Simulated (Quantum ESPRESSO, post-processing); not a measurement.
# 1T-SnSSe, 1 layer: a series in biaxial strain, part 9 of 9

Wanted: a table for 1T-SnSSe, 1 layer against biaxial strain, and what can be fitted to it.

Quantum ESPRESSO 7.5; plane-wave DFT, PBE, GBRV ultrasoft pseudopotentials.

So far. Step 15 (Relaxation with pw.x, 4 %): The relaxation lowers the energy by 7 meV an atom.

### 16. SCF with pw.x, 4 %

m8.scf.in

```
&control
  prefix = 'm8.scf'
  outdir = './out'
  pseudo_dir = './pseudo'
  calculation = 'scf'
  tprnfor = .true.
  tefield = .true.
  dipfield = .true.
/
&system
  ibrav = 0
  nat = 3
  ntyp = 3
  ecutwfc = 40
  ecutrho = 200
  occupations = 'smearing'
  smearing = 'fd'
  degauss = 0.002
  edir = 3
  emaxpos = 0.97
  eopreg = 0.04
  eamp = 0.0
  nbnd = 17
/
&electrons
  conv_thr = 1e-09
  mixing_beta = 0.4
  electron_maxstep = 120
  mixing_mode = 'plain'
/
ATOMIC_SPECIES
  Se  78.9710  se_pbe_v1.uspp.F.UPF
  Sn  118.7100  sn_pbe_v1.4.uspp.F.UPF
  S   32.0600  s_pbe_v1.4.uspp.F.UPF
CELL_PARAMETERS angstrom
  3.91236334424000 0.00000000000000 0.00000000000000
  -1.95618167160000 3.38820604512000 0.00000000000000
  0.00000000000000 0.00000000000000 17.04787102000000
ATOMIC_POSITIONS crystal
  Se  0.666666666700 0.333333333300 0.413393976400
  Sn  0.000000000000 0.000000000000 0.505569078400
  S   0.333333333300 0.666666666700 0.588633689600
K_POINTS automatic
  12 12 1 0 0 0
```

The run is started by

```bash
OMP_NUM_THREADS=1 mpirun -n 4 pw.x -nk 4 -in m8.scf.in > m8.scf.out
```

What it wrote:

```text
[banner, memory and clock lines left out]
Program PWSCF v.7.5 starts
[...]
number of electrons       =        26.00
     number of Kohn-Sham states=           17
     kinetic-energy cutoff     =      40.0000  Ry
     charge density cutoff     =     200.0000  Ry
[...]
number of k points=    74  Fermi-Dirac smearing, width (Ry)=  0.0020
[...]
Dense  grid:    72769 G-vectors     FFT dimensions: (  36,  36, 150)
[...]
negative rho (up, down):  1.764E-04 0.000E+00
[...]
Starting wfcs are   17 randomized atomic wfcs
[...]
negative rho (up, down):  4.683E-05 0.000E+00
[...]
estimated scf accuracy    <       0.54713215 Ry
[...]
negative rho (up, down):  7.883E-05 0.000E+00
[...]
estimated scf accuracy    <       0.11930142 Ry
[...]
negative rho (up, down):  1.035E-04 0.000E+00
[...]
estimated scf accuracy    <       0.18933384 Ry
[...]
negative rho (up, down):  1.407E-04 0.000E+00
[...]
estimated scf accuracy    <       0.02026319 Ry
[...]
negative rho (up, down):  1.894E-04 0.000E+00
[...]
estimated scf accuracy    <       0.00141493 Ry
[...]
negative rho (up, down):  1.962E-04 0.000E+00
[...]
estimated scf accuracy    <       0.00026000 Ry
[...]
negative rho (up, down):  2.020E-04 0.000E+00
[...]
estimated scf accuracy    <       0.00001056 Ry
[...]
negative rho (up, down):  2.039E-04 0.000E+00
[...]
estimated scf accuracy    <       0.00000555 Ry
[...]
negative rho (up, down):  2.052E-04 0.000E+00
[...]
estimated scf accuracy    <       0.00000070 Ry
[...]
negative rho (up, down):  2.058E-04 0.000E+00
[...]
estimated scf accuracy    <       0.00000020 Ry
[...]
negative rho (up, down):  2.062E-04 0.000E+00
[...]
estimated scf accuracy    <          9.1E-09 Ry
[...]
negative rho (up, down):  2.064E-04 0.000E+00
[...]
Total length         30.9272 bohr
[...]
estimated scf accuracy    <          1.7E-09 Ry
[...]
negative rho (up, down):  2.068E-04 0.000E+00
[...]
Computed dipole along edir(3) :
        Dipole               -0.0467 Ry au,         -0.1187 Debye
        Dipole field         -0.0004 Ry au,
        Potential amp.        0.0238 Ry
        Total length         30.9272 bohr
[...]
the Fermi energy is    -1.8000 ev
!    total energy              =    -227.00963881 Ry
     estimated scf accuracy    <          9.4E-11 Ry
     smearing contrib. (-TS)   =      -0.00000000 Ry
     internal energy E=F+TS    =    -227.00963881 Ry
[...]
one-electron contribution =    -629.22758475 Ry
     hartree contribution      =     321.32859427 Ry
     xc contribution           =     -81.08942264 Ry
     ewald contribution        =     161.97875633 Ry
     electric field correction =       0.00001798 Ry
     convergence has been achieved in  13 iterations
     negative rho (up, down):  2.068E-04 0.000E+00
[...]
Total force =     0.000425     Total SCF correction =     0.000023
[...]
```

Elapsed: 1.8 min, on 4 MPI ranks of Arm Neoverse N1, shared host; peak memory 0.63 GiB.

Read from the output:

* free energy: -3088.6235 eV
* Fermi energy: -1.8 eV
* dipole along the normal: -0.02471 e·Å
* valence top, on the run's zero: -2.391 eV
* conduction bottom, on the run's zero: -1.266 eV
* gap by band count: 1.125 eV

### 17. Ground state, 4 %

Level of this step: plane-wave DFT, PBE, PseudoDojo fully relativistic norm-conserving pseudopotentials (Quantum ESPRESSO 7.5).

m8.soc.in

```
&control
  prefix = 'm8.soc'
  outdir = './out'
  pseudo_dir = './pseudo'
  calculation = 'scf'
  tprnfor = .true.
/
&system
  ibrav = 0
  nat = 3
  ntyp = 3
  ecutwfc = 78
  ecutrho = 312
  occupations = 'smearing'
  smearing = 'fd'
  degauss = 0.002
  noncolin = .true.
  lspinorb = .true.
  nbnd = 42
/
&electrons
  conv_thr = 1e-07
  mixing_beta = 0.4
  electron_maxstep = 120
  mixing_mode = 'plain'
/
ATOMIC_SPECIES
  Se  78.9710  Se.dojo-fr-pbe-0.4-standard.upf
  Sn  118.7100  Sn.dojo-fr-pbe-0.4-standard.upf
  S   32.0600  S.dojo-fr-pbe-0.4-standard.upf
CELL_PARAMETERS angstrom
  3.91236334424000 0.00000000000000 0.00000000000000
  -1.95618167160000 3.38820604512000 0.00000000000000
  0.00000000000000 0.00000000000000 17.04787102000000
ATOMIC_POSITIONS crystal
  Se  0.666666666700 0.333333333300 0.413393976400
  Sn  0.000000000000 0.000000000000 0.505569078400
  S   0.333333333300 0.666666666700 0.588633689600
K_POINTS automatic
  6 6 1 0 0 0
```

The run is started by

```bash
OMP_NUM_THREADS=1 mpirun -n 4 pw.x -nk 2 -in m8.soc.in > m8.soc.out
```

What it wrote:

```text
[banner, memory and clock lines left out]
Program PWSCF v.7.5 starts
[...]
Message from routine setup:
[...]
number of electrons       =        36.00
     number of Kohn-Sham states=           42
     kinetic-energy cutoff     =      78.0000  Ry
     charge density cutoff     =     312.0000  Ry
[...]
number of k points=     7  Fermi-Dirac smearing, width (Ry)=  0.0020
[...]
Dense  grid:   141775 G-vectors     FFT dimensions: (  45,  45, 192)
[...]
negative rho (up, down):  1.331E-05 0.000E+00
     Starting wfcs are   44 randomized atomic wfcs
[...]
negative rho (up, down):  4.507E-06 0.000E+00
[...]
estimated scf accuracy    <       0.12478369 Ry
[...]
negative rho (up, down):  2.567E-06 0.000E+00
[...]
estimated scf accuracy    <       0.03052024 Ry
[...]
negative rho (up, down):  1.584E-06 0.000E+00
[...]
estimated scf accuracy    <       0.02227832 Ry
[...]
negative rho (up, down):  4.597E-07 0.000E+00
[...]
estimated scf accuracy    <       0.00303566 Ry
[...]
estimated scf accuracy    <       0.00034062 Ry
[...]
estimated scf accuracy    <       0.00002844 Ry
[...]
estimated scf accuracy    <       0.00000332 Ry
[...]
estimated scf accuracy    <       0.00000053 Ry
[...]
the Fermi energy is    -1.4323 ev
!    total energy              =    -422.10879903 Ry
     estimated scf accuracy    <       0.00000001 Ry
     smearing contrib. (-TS)   =      -0.00000000 Ry
     internal energy E=F+TS    =    -422.10879903 Ry
[...]
one-electron contribution =   -1248.44167179 Ry
     hartree contribution      =     626.68025017 Ry
     xc contribution           =     -98.75411792 Ry
     ewald contribution        =     298.40674051 Ry
     convergence has been achieved in   9 iterations
[...]
Total force =     0.001007     Total SCF correction =     0.000084
[...]
```

Wall time 1.9 min (4 MPI ranks); peak memory 1.1 GiB; 7.5 min of CPU time.

This step gave:

```
free energy                          : -5743.0828 eV
Fermi energy                         : -1.432 eV
valence top, on the run's zero       : -1.930 eV
conduction bottom, on the run's zero : -0.9109 eV
gap by band count                    : 1.019 eV
```

### 18. The series side by side

The series in one table, energies over the lowest:

```csv
biaxial strain,energy (eV),gap along the path (eV),upper vacuum level over the valence top of the mesh (eV),lower vacuum level over that top (eV),gap with spin-orbit coupling (eV)
-4 %,0.1460,0.6229,5.822,5.474,0.4703
-3 %,0.0870,0.7056,5.964,5.619,0.5563
-2 %,0.0439,0.7821,6.098,5.756,0.636
-1 %,0.0157,0.8532,6.224,5.884,0.7106
0 %,0.0015,0.9174,6.34,6.004,0.7776
1 %,0.0000,0.9814,6.456,6.118,0.8452
2 %,0.0102,1.035,6.556,6.218,0.9073
3 %,0.0313,1.082,6.646,6.308,0.9652
4 %,0.0624,1.118,6.728,6.391,1.02
```

### 19. A check by hand

A parabola through the energies within ±2 % has E = 64.00 eV × ε² -0.832 eV × ε; for the curvature, over A = 12.256 Å² this is 64.00 × 1/12.256 × 16.02 = 84 N/m.

### 20. Outcome

```
C11 + C12                                                               : 84 N/m
gap along the path, at -4 % and at 4 %                                  : 0.62, 1.12 eV
upper vacuum level over the valence top of the mesh, at -4 % and at 4 % : 5.82, 6.73 eV
lower vacuum level over that top, at -4 % and at 4 %                    : 5.47, 6.39 eV
gap with spin-orbit coupling, at -4 % and at 4 %                        : 0.47, 1.02 eV
```

In words: The series holds 9 members; C11 + C12: 84 N/m (PBE, GBRV ultrasoft). The energy is lowest at +0.6 % strain. From -4 % to 4 % the gap along the path rises from 0.62 to 1.12 eV. From -4 % to 4 % the upper vacuum level over the valence top of the mesh rises from 5.82 to 6.73 eV. From -4 % to 4 % the lower vacuum level over that top rises from 5.47 to 6.39 eV. From -4 % to 4 % the gap with spin-orbit coupling rises from 0.47 to 1.02 eV. Semilocal gaps are too small; the 1×1 cell can't ripple over many cells under compression as a free sheet would.

[Logs are printed without paths, hosts, clocks, repeated set-up lines and the standing remarks that a program may print on its own settings, such as how far it seeks lower states.]

[Hosts, paths, dates, database ids (printed as entryN), source tags and the programs' standing remarks are cut or masked in the printed files.]

[Maps of the electrostatic potential energy from the unnamed code leave out the sawtooth potential of an applied field or a dipole correction, so their vacuum need not be flat; planar profiles and work functions include it.]
